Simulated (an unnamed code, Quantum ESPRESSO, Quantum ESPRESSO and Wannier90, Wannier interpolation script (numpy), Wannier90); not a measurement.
## free-standing triangular Pt monolayer, spacing 2.74 A: anomalous Hall and Nernst conductivities from Wannier functions

How large a transverse current does the Berry curvature of free-standing triangular Pt monolayer, spacing 2.74 A drive, and how does it follow the filling?

Calculated with Quantum ESPRESSO and Wannier90; PBE, plane waves, spinors with spin–orbit coupling; Wannier interpolation.

Report form: the programs' logs are mostly left out.

### Step 1. Set-up

The cell holds 1 atom: 1 Pt. Cell: a = 2.740 Å, b = 2.740 Å, c = 14.000 Å, α = 90.0°, β = 90.0°, γ = 120.0°. model lattice. Vacuum lies along c.

 

### Step 2. The state with spin–orbit coupling

Without spin–orbit coupling the anomalous Hall conductivity of a collinear magnet vanishes, so the run uses two-component states. It also sets the energy scale for the windows of the Wannier step. With the coupling on, the direction of the moments lowers the symmetry and decides which components may be finite.

Starting order: parallel moments, majority spin along (0.00, 0.00, 1.00).

Contents of scf.in:

```
&control
  calculation = 'scf', prefix = 'w', outdir = './tmp', pseudo_dir = './pseudo'
/
&system
  ibrav = 0, nat = 1, ntyp = 1
  ecutwfc = 71
  occupations = 'smearing', smearing = 'fd', degauss = 0.003675
  nbnd = 29
  noncolin = .true., lspinorb = .true.
  starting_magnetization(1) = 0.050, angle1(1) = 0.0000, angle2(1) = 0.0000
/
&electrons
  conv_thr = 1e-09, mixing_beta = 0.4, mixing_mode = 'plain', electron_maxstep = 100
/
CELL_PARAMETERS angstrom
 2.74000000 0.00000000 0.00000000
 -1.37000000 2.37291000 0.00000000
 0.00000000 0.00000000 14.00000000
ATOMIC_SPECIES
 Pt 1.0 Pt.upf
ATOMIC_POSITIONS crystal
 Pt 0.00000000 0.00000000 0.50000000
K_POINTS automatic
 9 9 1 0 0 0
```

Run with:

```sh
> OMP_NUM_THREADS=1 mpirun -n 2 pw.x -nk 2 -in scf.in > scf.out
```

Run time: 66 s. Hardware: 2 MPI ranks of Intel Xeon at 2.70GHz, shared host.

This step gave:

```
Fermi energy           : -1.505 eV
magnetization          : 0, 0, 0.2 μB
absolute magnetization : 0.23 μB
```

Spin moment in the sphere by atom:

| atom | x (μB) | y (μB) | z (μB) | size |
| --- | --- | --- | --- | --- |
| Pt1 | 0.000 | 0.000 | 0.198 | 0.198 |

The largest moment ends at 0.20 μB, far under the largest typed one.

### Step 3. Reference path

A path that lies mostly off the mesh serves as the test of the interpolation.

Contents of bands.in:

```
&control
  calculation = 'bands', prefix = 'w', outdir = './tmp', pseudo_dir = './pseudo', verbosity = 'low'
/
&system
  ibrav = 0, nat = 1, ntyp = 1
  ecutwfc = 71
  occupations = 'smearing', smearing = 'fd', degauss = 0.003675
  nbnd = 29
  noncolin = .true., lspinorb = .true.
  starting_magnetization(1) = 0.050, angle1(1) = 0.0000, angle2(1) = 0.0000
/
&electrons
  conv_thr = 1e-09, mixing_beta = 0.4, mixing_mode = 'plain', electron_maxstep = 100, diago_full_acc = .true.
/
CELL_PARAMETERS angstrom
 2.74000000 0.00000000 0.00000000
 -1.37000000 2.37291000 0.00000000
 0.00000000 0.00000000 14.00000000
ATOMIC_SPECIES
 Pt 1.0 Pt.upf
ATOMIC_POSITIONS crystal
 Pt 0.00000000 0.00000000 0.50000000
K_POINTS crystal_b
4
 0.00000000 0.00000000 0.00000000 10
 0.49999997 0.00000004 0.00000000 10
 0.33333331 0.33333340 0.00000000 10
 0.00000000 0.00000000 0.00000000 10
```

Run with:

```sh
> OMP_NUM_THREADS=1 mpirun -n 2 pw.x -nk 2 -in bands.in > bands.out
```

The job ended after 94 s (2 MPI ranks; 3.1 min of CPU time).

### Step 4. Non-self-consistent run

This interface needs every point of a uniform mesh, without symmetry, and many empty states for the outer window.

Contents of nscf.in:

```
&control
  calculation = 'nscf', prefix = 'w', outdir = './tmp', pseudo_dir = './pseudo', verbosity = 'low'
/
&system
  ibrav = 0, nat = 1, ntyp = 1
  ecutwfc = 71
  occupations = 'smearing', smearing = 'fd', degauss = 0.003675
  nbnd = 89
  noncolin = .true., lspinorb = .true.
  starting_magnetization(1) = 0.050, angle1(1) = 0.0000, angle2(1) = 0.0000
  nosym = .true., noinv = .true.
/
&electrons
  conv_thr = 1e-09, mixing_beta = 0.4, mixing_mode = 'plain', electron_maxstep = 100, diago_full_acc = .true.
/
CELL_PARAMETERS angstrom
 2.74000000 0.00000000 0.00000000
 -1.37000000 2.37291000 0.00000000
 0.00000000 0.00000000 14.00000000
ATOMIC_SPECIES
 Pt 1.0 Pt.upf
ATOMIC_POSITIONS crystal
 Pt 0.00000000 0.00000000 0.50000000
K_POINTS crystal
36
 0.0000000000 0.0000000000 0.0000000000 0.02777778
 0.0000000000 0.1666666667 0.0000000000 0.02777778
 0.0000000000 0.3333333333 0.0000000000 0.02777778
 ... (the rest of the uniform mesh)
```

Run with:

```sh
> OMP_NUM_THREADS=1 mpirun -n 2 pw.x -nk 2 -in nscf.in > nscf.out
```

Run time: 6.8 min. Hardware: 2 MPI ranks; 14 min of CPU time.

### Step 5. The interface to Wannier90

Overlaps between neighbouring points give spreads and the position operator; the spin matrices serve the spin current.

Contents of pw2wan.in:

```
&inputpp
  outdir = './tmp', prefix = 'w', seedname = 'w'
  write_mmn = .true., write_amn = .true., write_spn = .true., spn_formatted = .true.
/
```

Run with:

```sh
> OMP_NUM_THREADS=1 mpirun -n 2 pw2wannier90.x -in pw2wan.in > pw2wannier90.out
```

Wall time 65 s (2 MPI ranks); 2.1 min of CPU time.

### Step 6. Wannier90

The subspace is chosen for smoothness across the zone with the frozen states kept; with no localisation steps the functions are the projections of the trial orbitals on that subspace.

Contents of w.win:

```
num_wann = 18
num_bands = 81
exclude_bands = 1-8
dis_win_max = 30.24
dis_froz_max = 1.5
dis_num_iter = 40
dis_conv_tol = 1e-7
dis_mix_ratio = 0.8
num_iter = 0
conv_tol = 1e-6
conv_window = 4
num_print_cycles = 50
guiding_centres = true
spinors = true
spn_formatted = true
write_u_matrices = true
begin projections
f=0.000000,0.000000,0.500000:s;p;d
end projections
begin unit_cell_cart
ang
 2.74000000 0.00000000 0.00000000
 -1.37000000 2.37291000 0.00000000
 0.00000000 0.00000000 14.00000000
end unit_cell_cart
begin atoms_frac
Pt 0.00000000 0.00000000 0.50000000
end atoms_frac
mp_grid = 6 6 1
begin kpoints
 0.0000000000 0.0000000000 0.0000000000
 0.0000000000 0.1666666667 0.0000000000
 0.0000000000 0.3333333333 0.0000000000
 ... (the rest of the uniform mesh)
end kpoints
```

Run with:

```sh
> OMP_NUM_THREADS=1 mpirun -n 2 wannier90.x w > wannier90.out
```

Wannier90's subspace iteration was stopped at its cap, which is common practice; the check of the interpolation is the first test of the model.

Read from the output:

| Quantity | Value |
| --- | --- |
| gauge-invariant spread | 16.17 Å² |
| diagonal spread | 0.001486 Å² |
| off-diagonal spread | 10.81 Å² |
| total spread | 26.97 Å² |

### Step 7. Check of the interpolation

Before any sum the model is held against the path.

Contents of w.win:

```
(the same file with)
geninterp = true
```

Run with:

```sh
> OMP_NUM_THREADS=1 postw90.x w > geninterp.out
```

Wannier model against the run's bands. The electronic bands at the labelled points (eV, zero at the Fermi level; # counts the bands kept):

```
  point     #7     #8     #9    #10    #11   #12   #13   #14
      Γ  -2.08  -2.08  -0.19   0.01   0.37  0.56  1.92  1.93
halfway  -1.29  -1.27  -0.99  -0.91  -0.11  0.05  7.47  7.50
      M  -0.24  -0.17   1.05   1.16   2.47  2.50  6.73  6.82
halfway  -0.92  -0.88  -0.31  -0.31   5.07  5.13  6.48  6.57
      K  -1.94  -1.79  -0.40  -0.37   6.31  6.39  8.56  8.62
halfway  -1.13  -1.12  -0.46  -0.35   0.08  0.14  8.32  8.35
      Γ  -2.08  -2.08  -0.19   0.01   0.37  0.56  1.92  1.93
```

The same for DFT:

```csv
point,#7,#8,#9,#10,#11,#12,#13,#14
Γ,-2.08,-2.08,-0.19,0.01,0.37,0.56,1.92,1.93
M,-0.24,-0.17,1.05,1.16,2.47,2.50,6.56,6.65
K,-1.94,-1.79,-0.40,-0.37,6.24,6.32,8.15,8.21
Γ,-2.08,-2.08,-0.19,0.01,0.37,0.56,1.92,1.93
```

Numbers from this step:

* miss along the path near the Fermi energy, r.m.s.: 0.0118 eV
* miss along the path near the Fermi energy, largest: 0.0458 eV

### Step 8. Hall conductivity by postw90

postw90 sums the same curvature point by point at zero temperature, here on a coarse mesh as a check of size and sign.

Contents of w.win:

```
(the same file with)
berry = true
berry_task = ahc
berry_kmesh = 66 66 1
fermi_energy_min = -2.5049
fermi_energy_max = -0.5049
fermi_energy_step = 0.1
```

Run with:

```sh
> OMP_NUM_THREADS=1 mpirun -n 2 postw90.x w > ahc.out
```

T = 0 K, mesh [66, 66, 1]. Anomalous Hall conductivity, xy against shift of the Fermi energy, zero at the Fermi energy typed for the model:

| shift of the Fermi energy (eV) | anomalous Hall conductivity, xy (e²/h) |
| --- | --- |
| -1.000 | 0.478 |
| -0.900 | 0.305 |
| -0.800 | 0.232 |
| -0.700 | 0.236 |
| -0.600 | 0.112 |
| -0.500 | 0.544 |
| -0.400 | 1.22 |
| -0.300 | 0.497 |
| -0.200 | -0.295 |
| -0.100 | -1.26 |
| 0.000 | -1.06 |
| 0.100 | -0.252 |
| 0.200 | -0.07 |
| 0.300 | 0.16 |
| 0.400 | -0.179 |
| 0.500 | -0.178 |
| 0.600 | -0.335 |
| 0.700 | -0.156 |
| 0.800 | 0.099 |
| 0.900 | -0.091 |
| 1.000 | 0.141 |

The scan is centred on the Fermi energy typed for the model. At zero temperature and on this coarse mesh it is a rough check: at zero shift it gives -1.061 against -1.109 from the script's dense sum, whose Fermi energy is moved by -17 meV.

### Step 9. Interpolation on dense meshes

The Berry curvature peaks sharply where spin–orbit coupling splits states near the Fermi energy, so the sum is repeated on finer meshes, and a temperature smooths the occupation step.

A script takes Wannier90's subspace and gauge as they are, with no iterations of its own, and reads the exact spin matrices. Pairs of states closer than 0.02 eV are damped in the spin and orbital sums (the key broadening serves the optics alone). Meshes are rounded to multiples of the Wannier mesh, and the results are averaged over the point group, which imposes its zeros and equalities. The cell holds 14.0 Å along the normal, vacuum included. Logs give S/cm of that cell; tables and results give the sheet's conductance, and components with a current or field along the normal have no meaning. The axis is that of the majority spin, which the programs print as a positive magnetization.

Contents of berry.in:

```
seed = w
model = wannier90
reduce_mesh = true
fermi_energy = -1.50493
temperature = 300
threads = 2
electrons = 10
moments = 0.000 0.000 0.198
meshes = 66 66 1  150 150 1  222 222 1
outer_window = -8.58 30.24
frozen_window = -8.58 1.5
broadening = 0.05
plane = -0.5 -0.5 -0.0  1 0 0  0 1 0
plane_points = 61
node_window = 0.2
node_mesh = 14
```

Run with:

```sh
> python berry.py berry.in
```

Run time: 13 s. Hardware: 2 threads; peak memory 0.2 GiB.

The model follows the run's bands within 1.5 eV of the Fermi energy to 12 meV r.m.s. and 46 meV at worst, inside the 50 and 400 meV that were set as limits.

On the meshes from coarse to fine the Hall conductance at 300 K reads -1.102, -1.108 and -1.109 e²/h. The last step changes it by under 1 %, so at the Fermi energy the sum has settled for this model.

On the meshes from coarse to fine the spin Hall component z:xy at 300 K reads 2.588, 2.587 and 2.587 (hbar/e) e²/h. The last step changes it by under 1 %, so at the Fermi energy the sum has settled for this model.

T = 300 K, mesh [222, 222, 1]. The anomalous Hall conductivity, xy by shift of the Fermi energy, zero at the neutral filling:

```csv
shift of the Fermi energy (eV),"anomalous Hall conductivity, xy (e²/h)"
-1.50,-0.075
-1.35,0.177
-1.20,0.133
-1.05,-0.584
-0.95,0.008
-0.80,0.241
-0.65,0.24
-0.50,0.625
-0.35,1.11
-0.20,-0.228
-0.05,-1.23
0.00,-1.11
0.05,-0.844
0.20,-0.11
0.35,0.023
0.50,-0.195
0.65,-0.193
0.80,-0.04
0.95,0.104
1.05,0.154
1.20,0.227
1.35,0.186
1.50,0.145
```

T = 300 K, mesh [222, 222, 1]. Table of anomalous Nernst conductivity, xy by shift of the Fermi energy, zero at the neutral filling:

```csv
shift of the Fermi energy (eV),"anomalous Nernst conductivity, xy (nA/K)"
-1.50,-0.298
-1.40,-0.542
-1.30,-0.281
-1.20,1.08
-1.10,1.49
-1.00,-1.72
-0.90,-0.627
-0.80,0.015
-0.65,-0.206
-0.55,-0.921
-0.45,-1.88
-0.35,1.68
-0.25,2.54
-0.15,2.41
-0.05,0.091
0.00,-1.12
0.05,-1.55
0.15,-1.27
0.25,-0.459
0.35,0.291
0.45,0.407
0.55,0.08
0.65,-0.216
0.80,-0.314
0.90,-0.248
1.00,-0.141
1.10,-0.182
1.20,-0.003
1.30,0.083
1.40,0.084
1.50,0.076
```

Bands and moments of 0 K. The anomalous Nernst conductivity, xy by T:

```csv
T (K),"anomalous Nernst conductivity, xy (nA/K)"
50,-0.253
100,-0.55
150,-0.777
200,-0.945
300,-1.12
400,-1.14
500,-1.05
```

T = 300 K, mesh [222, 222, 1]. Table of spin Hall conductivity, z:xy by shift of the Fermi energy, zero at the neutral filling:

```
shift of the Fermi energy (eV)  spin Hall conductivity, z:xy ((hbar/e) e²/h)
                         -1.50                                        -0.103
                         -1.40                                        -0.038
                         -1.30                                         0.043
                         -1.20                                         0.018
                         -1.10                                        -0.179
                         -1.00                                        -0.033
                         -0.90                                         0.554
                         -0.80                                          1.15
                         -0.65                                          1.96
                         -0.55                                          2.55
                         -0.45                                          3.23
                         -0.35                                          3.70
                         -0.25                                          3.72
                         -0.15                                          3.34
                         -0.05                                          2.83
                          0.00                                          2.59
                          0.05                                          2.36
                          0.15                                          1.98
                          0.25                                          1.71
                          0.35                                          1.54
                          0.45                                          1.47
                          0.55                                          1.49
                          0.65                                          1.56
                          0.80                                          1.61
                          0.90                                          1.57
                          1.00                                          1.49
                          1.10                                          1.38
                          1.20                                          1.24
                          1.30                                          1.08
                          1.40                                         0.946
                          1.50                                         0.831
```

Sign(Ω) log10(1 + |Ω|/Å²), Ω along z of the filled states over k along [1.0, 0.0, 0.0] and k along [0.0, 1.0, 0.0].

Ten even steps from '0' (-0.48) to '9' (1.07), each cell a mean:
```
335333333333443345333333333443
445633333333365445333333333345
357974433333459864333333333333
334697788888877853333333333333
333472487333674364333333333333
333379643332333588533333333333
333378431100001236763333333333
333376331022232112357433333333
333377330033443320133853333342
544479631034311233113697445555
347882631133203113311354688533
335886453113311302331136288743
555544796311332113430136974445
243333358331023344330033773333
333333334753211232220133673333
333333333367632100001134873333
333333333335885333233346973333
333333333333463476333784274333
333333333333358778888887796433
333333333333468954333334479753
543333333333544563333333336544
344333333333543344333333333533
```
Columns: k along [1.0, 0.0, 0.0] from -0.5 to 0.5; rows upwards: k along [0.0, 1.0, 0.0] from -0.5 to 0.5.

### Step 10. Spin Hall conductivity by postw90

postw90 gives one component by its own formula, as a check of size and sign.

Contents of w.win:

```
(the same file with)
berry = true
berry_task = shc
shc_method = qiao
berry_kmesh = 66 66 1
shc_alpha = 1
shc_beta = 2
shc_gamma = 3
kubo_adpt_smr = false
kubo_smr_fixed_en_width = 0.05
fermi_energy_min = -2.5049
fermi_energy_max = -0.5049
fermi_energy_step = 0.1
```

Run with:

```sh
> OMP_NUM_THREADS=1 mpirun -n 2 postw90.x w > shc.out
```

T = 0 K, mesh [66, 66, 1]. Spin Hall conductivity, z:xy against shift of the Fermi energy, zero at the Fermi energy typed for the model:

| shift of the Fermi energy (eV) | spin Hall conductivity, z:xy ((hbar/e) e²/h) |
| --- | --- |
| -1.000 | 0.117 |
| -0.900 | 0.757 |
| -0.800 | 1.31 |
| -0.700 | 1.86 |
| -0.600 | 2.28 |
| -0.500 | 3.09 |
| -0.400 | 3.81 |
| -0.300 | 3.93 |
| -0.200 | 3.66 |
| -0.100 | 3.02 |
| 0.000 | 2.47 |
| 0.100 | 2.09 |
| 0.200 | 1.76 |
| 0.300 | 1.40 |
| 0.400 | 1.45 |
| 0.500 | 1.35 |
| 0.600 | 1.37 |
| 0.700 | 1.47 |
| 0.800 | 1.37 |
| 0.900 | 1.39 |
| 1.000 | 1.42 |

The scan is centred on the Fermi energy typed for the model. At zero temperature and on this coarse mesh it is a rough check: at zero shift it gives 2.469 against 2.587 from the script's dense sum, whose Fermi energy is moved by -17 meV.

### Step 11. Size in conductance quanta

The log gives -306.8 S/cm for a cell 14.00 Å high. A sheet's conductance is that value times the height: -306.8 S/cm × 14.00×10⁻⁸ cm = -4.295×10⁻⁵ S. One quantum is e²/h = 3.874×10⁻⁵ S, so the sheet carries -1.109 e²/h, whatever the vacuum.

### Step 12. Results

```yaml
state: ferromagnetic
anomalous_hall_conductivity_at_300_k_sigma_xy: -1.109 e²/h
anomalous_nernst_conductivity_at_300_k_alpha_xy: -1.12 nA/K
spin_hall_conductivity_z_xy_spin_current_field_at_300_k: 2.587 (hbar/e) e²/h
wannier_functions: 18, miss along the path 12 meV r.m.s. near the Fermi energy
```

At 300 K the intrinsic Hall conductivity of the sheet is -1.11 e²/h. The spin Hall conductivity z:xy is 2.59 (hbar/e) e²/h. Within ±1.0 eV this spin Hall component is largest in size, about 3.8, with the Fermi energy shifted by -0.30 eV; away from zero shift the mesh wasn't checked. A shift of the Fermi energy by ±0.1 eV moves the largest component between -1.23 and -0.558 e²/h, so doping, disorder or another functional can change it much. The curvature on the map reaches about 22 Å². In the results only the spin Hall component with the spin along the moments is given; where spin–orbit splittings are small, it also hangs on the damping of close pairs (0.02 eV here). Only the intrinsic part is computed; wherever there are carriers, scattering adds side-jump and skew parts of either sign. The moments ended far under the typed ones, so the state and its Hall response may hang strongly on the settings. The atoms were not relaxed.

[Logs and program files are shortened in this print: banners, set-up blocks, solver, clock and traceback lines can be left out without a mark of their own.]

[Logs are printed without paths, hosts, clocks, repeated set-up lines and the standing remarks that a program may print on its own settings, such as how far it seeks lower states.]

[Hosts, paths, dates, database ids (printed as entryN), source tags and the programs' standing remarks are cut or masked in the printed files.]

[Where a cell is said to come from a database of computed structures, the database is the Materials Project.]

[Lattice constants of own cells that a recipe calls measured were typed without a cited source.]

[This study's Quantum ESPRESSO runs used version 7.5.]
